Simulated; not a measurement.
# Cost against accuracy in the optics of Te2Pt (model structure)

How far do the settings move the optical read-outs of Te2Pt (model structure)? The cell was made here by substitution or stacking, whether or not such a phase is known.

Main program and level: unnamed code; DFT, PBE, plane-wave PAW, default files, scalar-relativistic, independent-particle optical response without local fields.

## (1) The starting structure

The cell holds 6 atoms: 2 Pt and 4 Te. Its edges and angles: a = 4.010 Å, b = 4.010 Å, c = 40.402 Å, α = 90.0°, β = 90.0°, γ = 120.0°. A layer of Te2Pt put 3.1 Å above a layer of Te2Pt on their mean lattice constant, shifted by (0.333, 0.667). Vacuum lies along c. The height across the vacuum is the one that the program set for its solve, not the one typed.

## (2) Relaxation

The structure was built or cut out here, so it is relaxed before any spectrum is computed.

This step: DFT, PBE, plane-wave PAW, default files, scalar-relativistic, relaxation.

Input file input.yaml:

```yaml
crystal:
  lattice:
    - [4.01, 0.0, 0.0]
    - [-2.005, 3.47276187, 0.0]
    - [0.0, 0.0, 24.30099964]
  atoms:
    - { symbol: Pt, position: [0.33333333, 0.66666667, 0.38271059] }
    - { symbol: Pt, position: [0.66666666, 0.33333334, 0.61728941] }
    - { symbol: Te, position: [0.0, 0.0, 0.43621662] }
    - { symbol: Te, position: [0.66666667, 0.33333333, 0.32920456] }
    - { symbol: Te, position: [0.33333333, 0.66666667, 0.67079544] }
    - { symbol: Te, position: [0.0, 0.0, 0.56378338] }
  periodic: [true, true, false]
kpoints:
  mp_grid: { grid: [8, 8, 1] }
scf:
  occupations: { method: fermi_dirac, width: 0.05 }
hamiltonian:
  xc: pbe
  pseudopotentials: { kind: paw }
  dispersion: d3bj
output:
  forces: true
  stress: true
relax:
  f_tol: 0.02
  max_steps: 50
  cell: {}
```

The run is started by

```bash
$ dft run input.yaml --threads 4 --pin off --max-ram 8192MiB --backend cpu --events-out ev --progress --plain --runs-dir out
```

Numbers of over 12 decimals in the logs are rounded to 6 here.

Output:

```text
[...]
- [-1.989903, 3.446613, 0]
    - [0, 0, 40.402000]
  atoms:
    - { symbol: Pt, position: [0.333333, 0.666667, 0.219528] }
    - { symbol: Pt, position: [0.666667, 0.333333, 0.381952] }
    - { symbol: Te, position: [-9.463268023262283e-18, 3.689117913712146e-18, 0.254231] }
    - { symbol: Te, position: [0.666667, 0.333333, 0.184773] }
    - { symbol: Te, position: [0.333333, 0.666667, 0.416707] }
    - { symbol: Te, position: [-5.956496115733712e-18, 1.0702661728769287e-17, 0.347249] }
[key lines of the parts left out:]
SCF converged after 8 iterations
Free energy (F): -52970.346370 eV
Fermi energy:    -4.316075 eV
P = ½ c Tr σ = -0.0445 N/m
```

Run time: 18 s. Hardware: 4 threads of AMD EPYC 9R45, shared host; peak memory 1.3 GiB; 69 s of CPU time.

With the open boundary the program solves in a cell lengthened to 40.4 Å along the normal; volumes below are of that cell.

Step by step:

```
step  energy less that of the first step (eV)  largest force component (eV/Å)  volume (Å³)
   1                                   0.0000                          1.0912       562.63
   2                                  -0.0373                          0.9605       571.28
   3                                  -0.2168                          0.1259       566.21
   4                                  -0.2301                          0.0518       564.59
   5                                  -0.2461                          0.1057       559.54
   6                                  -0.2514                          0.0515       555.79
   7                                  -0.2523                          0.0097       554.19
  8*                                  -0.2517                          0.0097       554.19
```

Relaxation steps marked * repeat the geometry before them on a plane-wave basis chosen anew for their cell, so energy and pressure can jump there.

The run keeps the 12 symmetry operations that it works with, so distortions that break them were not tested.

```csv
cell as run,before,after,change
a (Å),4.010,3.980,-0.8 %
b (Å),4.010,3.980,-0.8 %
```

The atoms that moved most (Å, along periodic axes as changes of fractional coordinates times the final cell, across vacuum about the mean position):

```csv
atom,dx,dy,dz,length
Te5,0.000,0.000,0.535,0.535
Te4,0.000,0.000,-0.535,0.535
Pt1,0.000,0.000,-0.431,0.431
Pt2,0.000,0.000,0.431,0.431
Te3,0.000,0.000,-0.329,0.329
Te6,0.000,0.000,0.329,0.329
```

Final coordinates:

```cif
data_structure
_symmetry_space_group_name_H-M 'P 1'
_symmetry_Int_Tables_number 1
_cell_length_a 3.9798
_cell_length_b 3.9798
_cell_length_c 40.4020
_cell_angle_alpha 90.000
_cell_angle_beta 90.000
_cell_angle_gamma 120.000
_cell_volume 554.19
loop_
_atom_site_label
_atom_site_type_symbol
_atom_site_fract_x
_atom_site_fract_y
_atom_site_fract_z
_atom_site_occupancy
Pt1 Pt 0.33333 0.66667 0.21953 1
Pt2 Pt 0.66667 0.33333 0.38195 1
Te3 Te 0.00000 0.00000 0.25423 1
Te4 Te 0.66667 0.33333 0.18477 1
Te5 Te 0.33333 0.66667 0.41671 1
Te6 Te 0.00000 0.00000 0.34725 1
```

The relaxation ends with a largest force component of 0.0097 eV/Å.

## (3) Spectrum

The spectrum is a sum over vertical transitions between filled and empty bands at the fixed density, so many empty bands are needed.

This step: DFT, PBE, plane-wave PAW, default files, scalar-relativistic, independent-particle optical response without local fields.

Input file input.yaml:

```yaml
crystal:
  lattice:
    - [3.9798063199, 0.0, 0.0]
    - [-1.9899031599, 3.4466133752, 0.0]
    - [0.0, 0.0, 24.37]
  atoms:
    - { symbol: Pt, position: [0.3333333333, 0.6666666667, 0.3653626999] }
    - { symbol: Pt, position: [0.6666666667, 0.3333333333, 0.6346373001] }
    - { symbol: Te, position: [0.0, 0.0, 0.422893973] }
    - { symbol: Te, position: [0.6666666667, 0.3333333333, 0.3077427638] }
    - { symbol: Te, position: [0.3333333333, 0.6666666667, 0.6922572362] }
    - { symbol: Te, position: [0.0, 0.0, 0.577106027] }
kpoints:
  mp_grid: { grid: [8, 8, 1] }
scf:
  occupations: { method: gaussian, width: 0.02 }
hamiltonian:
  xc: pbe
  pseudopotentials: { kind: paw }
output:
  optics:
    e_range: [0, 20]
    de: 0.05
    sigma: 0.1
    nscf_kmesh: { grid: [12, 12, 1] }
    bands: { spectra_wanted_up_to: 20 }
```

Output:

```text
[...]
Crystal: 6 atoms, lattice volume = 334.280 Å³
Basis set: ecut = 420 eV, 6609 PW (Γ)
Bands: 60, of which v1, the nominal top of the filled ones, is band 50 counted from 1 (49 counted from 0)
[...]
k-points: 10 of 64
[...]
SCF 1 converged in 12 iterations: F = -52967.974845 eV  dr2 = 6.82e-12
[...]
SCF converged after 12 iterations
Free energy (F): -52967.974845 eV
[...]
Fermi energy:    3.613706 eV
[...]
(head of the table of spectra)
# eps_inf(xx yy zz) = 15.852273 15.852273 8.096444
# eps_inf_bands = all
# eps_inf_summed_bands(xx yy zz) = 15.805475 15.805475 8.048544
# eps_inf_completed(xx yy zz) = 15.852273 15.852273 8.096444
# k_sum = mesh_cells
# eps2_relative_error = 0.0005
# eps_inf_relative_error = 0.0037
# f_sum_n_eff(xx yy zz) = 68.061160 68.061160 67.522464 of n_electrons = 100.000000
# f_sum_n_eff_momentum_only(xx yy zz) = 38.341333 38.341333 38.144383
# n_bands = 178
# n_bands_set_by = photon_energy
# valid_up_to_ev = 27.959472
# evaluated_top_ev = 128.850000
# all_electron_strengths = true
# band_completion = completed
# lanczos_steps = 7
# wanted_up_to_ev = 20.000000
# change_inside_cells = 0.0009 (estimated)
```

It took 50 s on 4 threads; peak memory 1.9 GiB; 3 min of CPU time.

Read-outs, printed or worked out from the files:

| Property | Result |
| --- | --- |
| static polarisability along x | 28.80 Å |
| onset (0.5 % absorbance, or the direct gap if higher) | 0.6087 eV |
| strongest absorbance peak | 4.979 eV |
| peak absorbance | 28.33 % |
| least direct gap on the mesh | 0.6087 eV |
| bands summed | 178 |
| spectra valid up to | 27.96 eV |
| program's estimate of the k-sum error in Im epsilon | 0.05 % |
| electrons in the f-sum | 68.06 |

Absorbance of the free sheet, E ∥ x or y against photon energy; read off at these points:

photon energy (eV), absorbance of the free sheet, E ∥ x or y (%) and a bar:
```
      0.0        0.0 
      1.0       16.4 #################
      1.6       23.9 #########################
      2.0       19.1 ####################
      2.4       22.7 ########################
      3.0       17.6 ###################
      4.0       10.6 ###########
      5.0       28.3 ##############################
      6.0       20.2 #####################
      7.0       11.7 ############
      8.0       11.4 ############
      9.0       13.1 ##############
      9.6       19.2 ####################
     10.0       18.0 ###################
     11.0       16.7 ##################
     12.0       12.9 ##############
     13.0       11.9 #############
     14.0        8.5 #########
     15.0        8.7 #########
     16.0        6.5 #######
     17.0        6.1 ######
     18.0        5.3 ######
     19.0        5.3 ######
     20.0        5.6 ######
```

The most distinct maxima of the absorbance of the free sheet, E ∥ x or y lie at 1.65, 2.45, 5.00 and 9.60 eV, the highest at 5 eV. 

## (4) Open boundary along the normal

Images of the sheet along the normal can still act on each other, so their distance or their coupling is changed.

input.yaml, as its differences from that of step 3:

```diff
@@ -12,2 +12,3 @@
     - { symbol: Te, position: [0.0, 0.0, 0.577106027] }
+  periodic: [true, true, false]
 kpoints:
```

Output:

```text
[...]
Crystal: 6 atoms, lattice volume = 583.532 Å³
Basis set: ecut = 420 eV, 11555 PW (Γ)
Bands: 60, of which v1, the nominal top of the filled ones, is band 50 counted from 1 (49 counted from 0)
[...]
k-points: 10 of 64
[...]
SCF 1 converged in 12 iterations: F = -52967.974898 eV  dr2 = 4.69e-12
[...]
SCF converged after 12 iterations
Free energy (F): -52967.974898 eV
[...]
Fermi energy:    -4.318708 eV
[...]
(head of the table of spectra)
# eps_inf(xx yy zz) = 9.509282 9.509282 5.065608
# eps_inf_bands = all
# eps_inf_summed_bands(xx yy zz) = 9.486878 9.486878 5.042942
# eps_inf_completed(xx yy zz) = 9.509282 9.509282 5.065608
# k_sum = mesh_cells
# eps2_relative_error = 0.0005
# eps_inf_relative_error = 0.0038
# f_sum_n_eff(xx yy zz) = 72.623282 72.623282 72.319653 of n_electrons = 100.000000
# f_sum_n_eff_momentum_only(xx yy zz) = 39.481438 39.481438 39.415975
# n_bands = 237
# n_bands_set_by = photon_energy
# valid_up_to_ev = 29.668967
# evaluated_top_ev = 130.700000
# all_electron_strengths = true
# band_completion = completed
# lanczos_steps = 5
# wanted_up_to_ev = 20.000000
# change_inside_cells = 0.0003 (estimated)
```

Wall time 2.6 min (4 threads); peak memory 2.8 GiB; 7.1 min of CPU time.

Numbers from this step:

- static polarisability along x: 28.81 Å
- strongest absorbance peak: 5.349 eV
- peak absorbance: 28.89 %
- bands summed: 237
- spectra valid up to: 29.67 eV
- electrons in the f-sum: 72.62

The runs together. The absorbance of the free sheet by photon energy; read off at these points:

```csv
photon energy (eV),base run (%),open boundary along the normal (%)
0.00,0,0
0.50,1.86,1.86
1.00,16.4,16.4
1.50,22.1,22.1
1.65,24.0,24.0
2.00,19.1,19.1
2.50,22.3,22.3
3.00,17.6,17.6
3.50,13.6,13.6
4.00,10.6,10.7
4.50,21.4,21.5
5.00,28.3,28.2
5.35,28.2,28.9
5.50,27.3,26.0
6.00,20.2,20.5
6.50,15.3,15.2
7.00,11.7,11.5
7.50,11.0,10.5
8.00,11.4,12.2
8.50,14.0,14.0
9.00,13.1,12.9
9.50,18.5,17.5
9.60,19.2,18.6
10.00,18.0,18.4
10.50,16.5,16.3
11.00,16.7,17.1
11.50,14.2,14.1
12.00,12.9,12.8
12.50,11.6,11.6
13.00,11.9,11.7
13.50,10.4,10.5
14.00,8.54,8.74
14.50,8.14,8.37
15.00,8.66,8.20
15.50,8.30,8.24
16.00,6.52,6.51
16.50,6.42,6.64
17.00,6.13,5.88
17.50,5.49,5.55
18.00,5.35,5.05
18.50,5.18,5.03
19.00,5.30,5.64
19.50,5.53,5.80
20.00,5.61,5.47
```

The static polarisability stays at 28.8 Å, the least direct gap stays at 0.609 eV, the onset stays at 0.609 eV and the strongest peak goes from 4.98 to 5.35 eV, at 3.1 times the base run's time.

## (5) Line width, 0.2 eV

Only the lines' width or shape changes, not the transitions.

input.yaml, as its differences from that of step 4:

```diff
@@ -12,3 +12,2 @@
     - { symbol: Te, position: [0.0, 0.0, 0.577106027] }
-  periodic: [true, true, false]
 kpoints:
@@ -24,3 +23,3 @@
     de: 0.05
-    sigma: 0.1
+    sigma: 0.2
     nscf_kmesh: { grid: [12, 12, 1] }
```

Output:

```text
[...]
Crystal: 6 atoms, lattice volume = 334.280 Å³
Basis set: ecut = 420 eV, 6609 PW (Γ)
Bands: 60, of which v1, the nominal top of the filled ones, is band 50 counted from 1 (49 counted from 0)
[...]
k-points: 10 of 64
[...]
SCF 1 converged in 12 iterations: F = -52967.974845 eV  dr2 = 6.82e-12
[...]
SCF converged after 12 iterations
Free energy (F): -52967.974845 eV
[...]
Fermi energy:    3.613706 eV
[...]
(head of the table of spectra)
# eps_inf(xx yy zz) = 16.030129 16.030129 8.152162
# eps_inf_bands = all
# eps_inf_summed_bands(xx yy zz) = 15.984980 15.984980 8.105970
# eps_inf_completed(xx yy zz) = 16.030129 16.030129 8.152162
# k_sum = mesh_cells
# eps2_relative_error = 0.0011
# eps_inf_relative_error = 0.0037
# f_sum_n_eff(xx yy zz) = 69.091459 69.091459 68.461019 of n_electrons = 100.000000
# f_sum_n_eff_momentum_only(xx yy zz) = 38.585223 38.585223 38.405578
# n_bands = 181
# n_bands_set_by = photon_energy
# valid_up_to_ev = 28.046744
# evaluated_top_ev = 129.400000
# all_electron_strengths = true
# band_completion = completed
# lanczos_steps = 7
# wanted_up_to_ev = 20.000000
# change_inside_cells = 0.0008 (estimated)
```

The job ended after 47 s (4 threads; peak memory 1.8 GiB).

Numbers from this step:

* static polarisability along x: 29.15 Å
* strongest absorbance peak: 5.002 eV
* peak absorbance: 27.53 %
* bands summed: 181
* spectra valid up to: 28.05 eV
* program's estimate of the k-sum error in Im epsilon: 0.11 %
* electrons in the f-sum: 69.09

The runs together. Absorbance of the free sheet against photon energy; read off at these points:

```csv
photon energy (eV),base run (%),"line width, 0.2 eV (%)"
0.00,0,0
0.50,1.86,1.52
1.00,16.4,14.4
1.50,22.1,21.7
1.65,24.0,23.3
1.70,23.9,23.4
2.00,19.1,20.7
2.50,22.3,21.9
3.00,17.6,17.8
3.50,13.6,14.4
4.00,10.6,10.9
4.50,21.4,20.1
5.00,28.3,27.5
5.50,27.3,26.7
6.00,20.2,20.6
6.50,15.3,15.8
7.00,11.7,11.7
7.50,11.0,10.9
8.00,11.4,11.6
8.50,14.0,13.9
9.00,13.1,13.3
9.50,18.5,17.9
9.60,19.2,18.6
10.00,18.0,17.8
10.50,16.5,16.6
11.00,16.7,16.7
11.50,14.2,14.4
12.00,12.9,13.0
12.50,11.6,11.7
13.00,11.9,11.7
13.50,10.4,10.3
14.00,8.54,8.50
14.50,8.14,8.13
15.00,8.66,8.47
15.50,8.30,7.95
16.00,6.52,6.60
16.50,6.42,6.46
17.00,6.13,6.17
17.50,5.49,5.67
18.00,5.35,5.37
18.50,5.18,5.07
19.00,5.30,5.34
19.50,5.53,5.59
20.00,5.61,5.68
```

The static polarisability goes from 28.8 to 29.1 Å, the least direct gap stays at 0.609 eV, the onset stays at 0.609 eV and the strongest peak goes from 4.98 to 5.00 eV, at about the same cost.

## (6) Another setting tried

In this try the input is made faulty on purpose, to show what that does.

input.yaml, as its differences from that of step 5:

```diff
@@ -16,2 +16,3 @@
   occupations: { method: gaussian, width: 0.02 }
+  max_iter: 60
 hamiltonian:
@@ -21,5 +22,5 @@
   optics:
-    e_range: [0, 20]
+    e_range: [20, 0]
     de: 0.05
-    sigma: 0.2
+    sigma: 0.1
     nscf_kmesh: { grid: [12, 12, 1] }
```

Output:

```text
Error: invalid value for `output.optics.e_range`: [20, 0] eV must be finite with min < max
```

Run time: 0.05 s. Hardware: 4 threads; peak memory 0.1 GiB.

The run ended with an error.

The program's message: “Error: invalid value for `output.optics.e_range`: [20, 0] eV must be finite with min < max”

The change that led to it: output.optics.e_range = [20, 0].

The cure is to go back to the base run's input.

## (7) Coarser mesh, 9×9×1

A change of the response mesh tests the sum over the zone.

input.yaml, as its differences from that of step 6:

```diff
@@ -16,3 +16,2 @@
   occupations: { method: gaussian, width: 0.02 }
-  max_iter: 60
 hamiltonian:
@@ -22,6 +21,6 @@
   optics:
-    e_range: [20, 0]
+    e_range: [0, 20]
     de: 0.05
     sigma: 0.1
-    nscf_kmesh: { grid: [12, 12, 1] }
+    nscf_kmesh: { grid: [9, 9, 1] }
     bands: { spectra_wanted_up_to: 20 }
```

Output:

```text
[...]
Crystal: 6 atoms, lattice volume = 334.280 Å³
Basis set: ecut = 420 eV, 6609 PW (Γ)
Bands: 60, of which v1, the nominal top of the filled ones, is band 50 counted from 1 (49 counted from 0)
[...]
k-points: 10 of 64
[...]
SCF 1 converged in 12 iterations: F = -52967.974845 eV  dr2 = 6.82e-12
[...]
SCF converged after 12 iterations
Free energy (F): -52967.974845 eV
[...]
Fermi energy:    3.613706 eV
[...]
(head of the table of spectra)
# eps_inf(xx yy zz) = 15.854406 15.854406 8.096880
# eps_inf_bands = all
# eps_inf_summed_bands(xx yy zz) = 15.807555 15.807555 8.048971
# eps_inf_completed(xx yy zz) = 15.854406 15.854406 8.096880
# k_sum = mesh_cells
# eps2_relative_error = 0.0009
# eps_inf_relative_error = 0.0037
# f_sum_n_eff(xx yy zz) = 68.092303 68.092303 67.538790 of n_electrons = 100.000000
# f_sum_n_eff_momentum_only(xx yy zz) = 38.341394 38.341394 38.145871
# n_bands = 178
# n_bands_set_by = photon_energy
# valid_up_to_ev = 27.950040
# evaluated_top_ev = 128.850000
# all_electron_strengths = true
# band_completion = completed
# lanczos_steps = 7
# wanted_up_to_ev = 20.000000
# change_inside_cells = 0.0013 (estimated)
```

It took 43 s on 4 threads; peak memory 1.7 GiB; 2.6 min of CPU time.

Numbers from this step:

- static polarisability along x: 28.81 Å
- onset (0.5 % absorbance, or the direct gap if higher): 0.6036 eV
- strongest absorbance peak: 4.979 eV
- peak absorbance: 28.32 %
- least direct gap on the mesh: 0.6036 eV
- bands summed: 178
- spectra valid up to: 27.95 eV
- program's estimate of the k-sum error in Im epsilon: 0.09 %
- electrons in the f-sum: 68.09

(Part 1 of 2 ends here.)

[Logs are printed without paths, hosts, clocks, repeated set-up lines and the standing remarks that a program may print on its own settings, such as how far it seeks lower states.]

[Hosts, paths, dates, database ids (printed as entryN), source tags and the programs' standing remarks are cut or masked in the printed files.]
